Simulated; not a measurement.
**AlRu (Pm-3m): electron–phonon coupling and resistivity**

Question: is the lattice of AlRu (Pm-3m) stable, and if so, what are its coupling constant and resistivity?

Method: DFT PBE, scalar-relativistic, plane waves, PAW; PAW set soft_1.

This is a report of a sequence of runs, with most program output left out.

## Step 1: Starting point

Symmetry: Pm-3m, No. 221, cubic system. The conventional cell has a = 2.992 Å, b = 2.992 Å, c = 2.992 Å, α = 90.00°, β = 90.00°, γ = 90.00°. Al has 8 Ru at 2.59 Å nearest. Nearest to Ru lie 8 Al at 2.59 Å. Farther neighbours are not listed.

## Step 2: Relaxation

Lattice constant and positions set the bands and the force constants, so the cell is relaxed first.

input.yaml reads:

```yaml
crystal:
  lattice:
    - [2.9916, 0.0, 0.0]
    - [0.0, 2.9916, 0.0]
    - [0.0, 0.0, 2.9916]
  atoms:
    - { symbol: Al, position: [0.0, 0.0, 0.0] }
    - { symbol: Ru, position: [0.5, 0.5, 0.5] }
kpoints:
  mp_grid: { grid: [10, 10, 10] }
hamiltonian:
  xc: pbe
  pseudopotentials: { kind: paw, paw: { folder: soft_1 } }
scf:
  occupations: { method: gaussian, width: 0.1 }
output:
  forces: true
  stress: true
  eigenvalues: true
relax:
  adjacent_minimum: "off"
  f_tol: 0.005
  max_steps: 80
  cell: { stress_tol: 0.05 }
```

Launch:

```console
$ dft run input.yaml --threads 16 --pin off --max-ram 92160MiB --backend cuda --events-out ev --progress --plain --runs-dir out --max-vram 78GiB
```

The job ended after 2.1 s (1 × NVIDIA GB200 with 16 threads of Arm Neoverse V2, shared host; peak memory 1 GiB; 4.9 s of CPU time).

The steps of the relaxation:

```
step  energy less that of the first step (eV)  largest force component (eV/Å)  pressure (GPa)  volume (Å³)
   1                                   0.0000                          0.0000            2.55        26.77
   2                                  -0.0021                          0.0000           -0.59        27.18
   3                                  -0.0023                          0.0000           -0.01        27.10
  4*                                  -0.0026                          0.0000           -0.01        27.10
```

Relaxation steps marked * repeat the geometry before them on a plane-wave basis chosen anew for their cell, so energy and pressure can jump there.

The run keeps the 48 symmetry operations that it works with, so distortions that break them were not tested.

```
conventional cell, symmetrised  before  after  change
                         a (Å)   2.992  3.004  +0.4 %
                         b (Å)   2.992  3.004  +0.4 %
                         c (Å)   2.992  3.004  +0.4 %
              volume (Å³/atom)   13.39  13.55  +1.2 %
```

Final coordinates:

```xyz
2
Lattice="3.0038 0.0000 0.0000 0.0000 3.0038 0.0000 0.0000 0.0000 3.0038" Properties=species:S:1:pos:R:3 pbc="T T T"
Al    0.0000    0.0000    0.0000
Ru    1.5019    1.5019    1.5019
```

This step gave:

| Quantity | Value |
| --- | --- |
| pressure | -0.008587 GPa |
| volume per atom | 13.55 Å³/atom |
| metallic on mesh | yes |
| gap on the k-mesh | 0 eV |

The largest force is now zero by symmetry and the largest stress component 0.0086 GPa, small enough for phonons.

## Step 3: Resistivity: q 2×2×2, k 8×8×8, scattering 12×12×12

Phonons, couplings and the Boltzmann equation in one run.

input.yaml reads:

```yaml
crystal:
  lattice:
    - [3.0038346712, 0.0, 0.0]
    - [0.0, 3.0038346712, 0.0]
    - [0.0, 0.0, 3.0038346712]
  atoms:
    - { symbol: Al, position: [0.0, 0.0, 0.0] }
    - { symbol: Ru, position: [0.5, 0.5, 0.5] }
kpoints:
  mp_grid: { grid: [8, 8, 8] }
hamiltonian:
  xc: pbe
  pseudopotentials: { kind: paw, paw: { folder: soft_1 } }
scf:
  occupations: { method: methfessel_paxton, width: 0.2 }
output:
  eigenvalues: true
phonons:
  method: dfpt
  qmesh: [2, 2, 2]
  temperatures: { t_max: 1000, t_step: 50 }
  qpath:
    path:
      - [[0.0, 0.0, 0.0], [0.0, 0.5, 0.0], [0.5, 0.5, 0.0], [0.0, 0.0, 0.0], [0.5, 0.5, 0.5], [0.0, 0.5, 0.0]]
      - [[0.5, 0.5, 0.5], [0.5, 0.5, 0.0]]
    npoints: 6
  electrical_resistivity:
    mesh: [12, 12, 12]
    temperatures: [20.0, 50.0, 80.0, 100.0, 150.0, 200.0, 273.0, 300.0, 400.0, 500.0, 600.0, 800.0]
  superconductivity: { mesh: [12, 12, 12] }
```

The job ended after 11 s (1 × NVIDIA GB200 with 16 threads; peak memory 1.3 GiB).

This step gave:

```
zero-point energy                                                              : 0.08093 eV/cell
share of imaginary modes in the plain interpolation between solved wavevectors : 0
highest frequency, solved or plainly interpolated                              : 341.6 cm⁻¹
Debye temperature (second moment)                                              : 441 K
resistivity at 300 K                                                           : 12.54 μΩ cm
coupling constant λ                                                            : 0.6003
density of states at the Fermi level                                           : 0.8449 states/eV a spin and cell
log mean phonon energy ħω_log                                                  : 13.2 meV
transport coupling constant λ_tr                                               : 0.6538, 0.6538, 0.6538 (xx, yy, zz)
Drude plasma energy                                                            : 7.364, 7.364, 7.364 eV (xx, yy, zz)
resistivity times mean free path                                               : 5.853, 5.853, 5.853 × 10⁻¹⁶ Ω m² (xx, yy, zz)
second-moment phonon energy ħω₂                                                : 16.59 meV
coupling λ by branch                                                           : 0.321, 0.162, 0.0704, 0.0194, 0.014, 0.0143 (branches by rank of frequency)
```

Phonon-limited, linearised Boltzmann equation on a 12x12x12 mesh. Resistivity, along x against temperature:

```
temperature (K)  resistivity, along x (μΩ cm)
             20                        0.0297
             50                         0.844
             80                          2.25
            100                          3.23
            150                          5.65
            200                          7.99
            273                          11.3
            300                          12.5
            400                          17.0
            500                          21.4
            600                          25.8
            800                          34.4
```

By its own test the run is not converged in the mesh. λ = 0.600 and 12.5 μΩ cm at 300 K. The run's own test puts 21 % between its two finest meshes on the component of the resistivity at 300 K that moves most, so it is not converged.

## Step 4: Coupling and resistivity: q 3×3×3, k 9×9×9, scattering 16×16×16

The next rung changes the q mesh, which sets the reach of the force constants and couplings; the k mesh of the density and its response; the scattering mesh, which samples the Fermi surface; the phonon self-energy between the q points, now taken in.

input.yaml, the sections that differ from step 3:

```yaml
kpoints:
  mp_grid: { grid: [9, 9, 9] }
phonons:
  method: dfpt
  qmesh: [3, 3, 3]
  temperatures: { t_max: 1000, t_step: 50 }
  qpath:
    path:
      - [[0.0, 0.0, 0.0], [0.0, 0.5, 0.0], [0.5, 0.5, 0.0], [0.0, 0.0, 0.0], [0.5, 0.5, 0.5], [0.0, 0.5, 0.0]]
      - [[0.5, 0.5, 0.5], [0.5, 0.5, 0.0]]
    npoints: 6
  electrical_resistivity:
    mesh: [16, 16, 16]
    temperatures: [20.0, 50.0, 80.0, 100.0, 150.0, 200.0, 273.0, 300.0, 400.0, 500.0, 600.0, 800.0]
  superconductivity: { mesh: [16, 16, 16] }
# crystal, hamiltonian, scf, output: as in step 3
```

The job ended after 21 s (1 × NVIDIA GB200 with 16 threads; peak memory 1.9 GiB).

This step gave:

| Property | Result |
| --- | --- |
| zero-point energy | 0.08476 eV/cell |
| highest frequency, solved or plainly interpolated | 343.7 cm⁻¹ |
| Debye temperature (second moment) | 454 K |
| resistivity at 300 K | 7.254 μΩ cm |
| coupling constant λ | 0.3512 |
| density of states at the Fermi level | 0.8263 states/eV a spin and cell |
| log mean phonon energy ħω_log | 18.65 meV |
| transport coupling constant λ_tr | 0.3808, 0.3808, 0.3808 (xx, yy, zz) |
| Drude plasma energy | 7.51, 7.51, 7.51 eV (xx, yy, zz) |
| resistivity times mean free path | 5.8, 5.8, 5.8 × 10⁻¹⁶ Ω m² (xx, yy, zz) |
| second-moment phonon energy ħω₂ | 21.61 meV |
| coupling λ by branch | 0.155, 0.0922, 0.0542, 0.0166, 0.0143, 0.0186 (branches by rank of frequency) |

By its own test the run is not converged in the mesh. λ = 0.351 and 7.25 μΩ cm at 300 K, against 0.600 and 12.5 in the run with q 2×2×2, k 8×8×8, scattering 12×12×12 (-41.5 % and -42.2 %). N(E_F) moves by -2.2 % and the coupling-weighted phonon energy by +30.2 %; λ goes as N/ω², which would give -42.4 % if the matrix elements stayed. By the run's own test λ moves by 11 % between its two finest scattering meshes.

## Step 5: Electron–phonon run: q 4×4×4, k 12×12×12, scattering 20×20×20

The next rung changes the q mesh, which sets the reach of the force constants and couplings; the k mesh of the density and its response; the scattering mesh, which samples the Fermi surface.

input.yaml, the sections that differ from step 4:

```yaml
kpoints:
  mp_grid: { grid: [12, 12, 12] }
phonons:
  method: dfpt
  qmesh: [4, 4, 4]
  temperatures: { t_max: 1000, t_step: 50 }
  qpath:
    path:
      - [[0.0, 0.0, 0.0], [0.0, 0.5, 0.0], [0.5, 0.5, 0.0], [0.0, 0.0, 0.0], [0.5, 0.5, 0.5], [0.0, 0.5, 0.0]]
      - [[0.5, 0.5, 0.5], [0.5, 0.5, 0.0]]
    npoints: 6
  electrical_resistivity:
    mesh: [20, 20, 20]
    temperatures: [20.0, 50.0, 80.0, 100.0, 150.0, 200.0, 273.0, 300.0, 400.0, 500.0, 600.0, 800.0]
  superconductivity: { mesh: [20, 20, 20] }
# crystal, hamiltonian, scf, output: as in step 4
```

Wall time 35 s (1 × NVIDIA GB200 with 16 threads); peak memory 3.1 GiB.

This step gave:

- zero-point energy: 0.08602 eV/cell
- highest frequency, solved or plainly interpolated: 346.8 cm⁻¹
- Debye temperature (second moment): 459 K
- resistivity at 300 K: 7.397 μΩ cm
- coupling constant λ: 0.3787
- density of states at the Fermi level: 0.838 states/eV a spin and cell
- log mean phonon energy ħω_log: 18.47 meV
- transport coupling constant λ_tr: 0.4023, 0.4023, 0.4023 (xx, yy, zz)
- Drude plasma energy: 7.648, 7.648, 7.648 eV (xx, yy, zz)
- resistivity times mean free path: 5.637, 5.637, 5.637 × 10⁻¹⁶ Ω m² (xx, yy, zz)
- second-moment phonon energy ħω₂: 21.49 meV
- coupling λ by branch: 0.174, 0.0957, 0.0565, 0.0171, 0.0151, 0.0202 (branches by rank of frequency)

The Eliashberg function α²F has structure finer than the step of the table below, so its rows give means over 1 meV, whole bins alone (the curve runs from 0.168 to 42.7 meV). Peaks (meV: height): α²F 16.6: 0.315, 18.9: 0.320, 21.3: 0.294, 36.4: 0.196, 40.4: 0.227; α²F tr 18.9: 0.425, 21.3: 0.366, 36.4: 0.137, 41.4: 0.259.

Eliashberg function α²F against phonon energy; means over each step:

```
phonon energy (meV)      α²F   α²F tr
                  1        0        0
                  2   4.9e-5        0
                  3   4.3e-4   4.8e-5
                  4  0.00100   1.2e-4
                  5  0.00184   2.6e-4
                  6  0.00300   6.2e-4
                  7  0.00429  0.00108
                  8  0.00652  0.00194
                  9   0.0101  0.00364
                 10   0.0164  0.00751
                 11   0.0311   0.0224
                 12   0.0581   0.0618
                 13    0.156    0.170
                 14    0.226    0.234
                 15    0.250    0.251
                 16    0.288    0.283
                 17    0.294    0.307
                 18    0.275    0.330
                 19    0.307    0.407
                 20    0.212    0.269
                 21    0.260    0.321
                 22    0.256    0.281
                 23   0.0769   0.0866
                 24   0.0111   0.0117
                 25  0.00476  0.00418
                 26   5.3e-4   4.2e-4
                 27        0        0
                 28        0        0
                 29        0        0
                 30        0        0
                 31        0        0
                 32        0        0
                 33   2.2e-4   3.8e-4
                 34   0.0101   0.0134
                 35   0.0505   0.0415
                 36    0.116   0.0818
                 37    0.153    0.102
                 38    0.113   0.0862
                 39    0.127    0.116
                 40    0.165    0.162
                 41    0.192    0.231
                 42   0.0802    0.114
```

By its own test the run is not converged in the mesh. λ = 0.379 and 7.40 μΩ cm at 300 K, against 0.351 and 7.25 in the run with q 3×3×3, k 9×9×9, scattering 16×16×16 (+7.8 % and +2.0 %). The run's own test puts 9 % between its two finest meshes on the component of the resistivity at 300 K that moves most, more than that change.

## Step 6: Electron–phonon run: q 4×4×4, k 16×16×16, scattering 24×24×24

The next rung changes the k mesh of the density and its response; the scattering mesh, which samples the Fermi surface.

input.yaml, as its differences from that of step 5:

```diff
@@ -9,3 +9,3 @@
 kpoints:
-  mp_grid: { grid: [12, 12, 12] }
+  mp_grid: { grid: [16, 16, 16] }
 hamiltonian:
@@ -27,4 +27,4 @@
   electrical_resistivity:
-    mesh: [20, 20, 20]
+    mesh: [24, 24, 24]
     temperatures: [20.0, 50.0, 80.0, 100.0, 150.0, 200.0, 273.0, 300.0, 400.0, 500.0, 600.0, 800.0]
-  superconductivity: { mesh: [20, 20, 20] }
+  superconductivity: { mesh: [24, 24, 24] }
```

Elapsed: 50 s, on 1 × NVIDIA GB200 with 16 threads; peak memory 4.3 GiB.

This step gave:

| Property | Result |
| --- | --- |
| zero-point energy | 0.08476 eV/cell |
| highest frequency, solved or plainly interpolated | 345.5 cm⁻¹ |
| Debye temperature (second moment) | 454 K |
| resistivity at 300 K | 7.322 μΩ cm |
| coupling constant λ | 0.3633 |
| density of states at the Fermi level | 0.8263 states/eV a spin and cell |
| log mean phonon energy ħω_log | 18.42 meV |
| transport coupling constant λ_tr | 0.389, 0.389, 0.389 (xx, yy, zz) |
| Drude plasma energy | 7.569, 7.569, 7.569 eV (xx, yy, zz) |
| resistivity times mean free path | 5.743, 5.743, 5.743 × 10⁻¹⁶ Ω m² (xx, yy, zz) |
| second-moment phonon energy ħω₂ | 21.37 meV |
| coupling λ by branch | 0.167, 0.0919, 0.0558, 0.0162, 0.0146, 0.0176 (branches by rank of frequency) |

Solved on the 4×4×4 mesh alone; all other wavevectors are interpolated. Phonon branches along the path, in cm⁻¹:

```
    point  branch 1  branch 2  branch 3  branch 4  branch 5  branch 6
        Γ         0         0         0       308       308       308
  halfway       104       104       148       298       298       307
        X       156       156       208       283       283       321
  halfway       128       155       168       279       320       334
        M       102       102       185       271       346       346
  halfway        91       134       177       290       306       320
        Γ         0         0         0       308       308       308
  halfway       135       135       172       309       314       314
        R       173       173       173       329       329       329
  halfway       142       145       170       304       318       335
        X       156       156       208       283       283       321
jump to R       173       173       173       329       329       329
  halfway       145       145       184       302       338       338
        M       102       102       185       271       346       346
```

By its own test the run is not converged in the mesh. λ = 0.363 and 7.32 μΩ cm at 300 K, against 0.379 and 7.40 in the run with q 4×4×4, k 12×12×12, scattering 20×20×20 (-4.1 % and -1.0 %). The run's own test puts 7 % between its two finest meshes on the component of the resistivity at 300 K that moves most, more than that change.

(Continued in part 2 of 2.)

[Logs are printed without paths, hosts, clocks, repeated set-up lines and the standing remarks that a program may print on its own settings, such as how far it seeks lower states.]

[Hosts, paths, dates, database ids (printed as entryN), source tags and the programs' standing remarks are cut or masked in the printed files.]
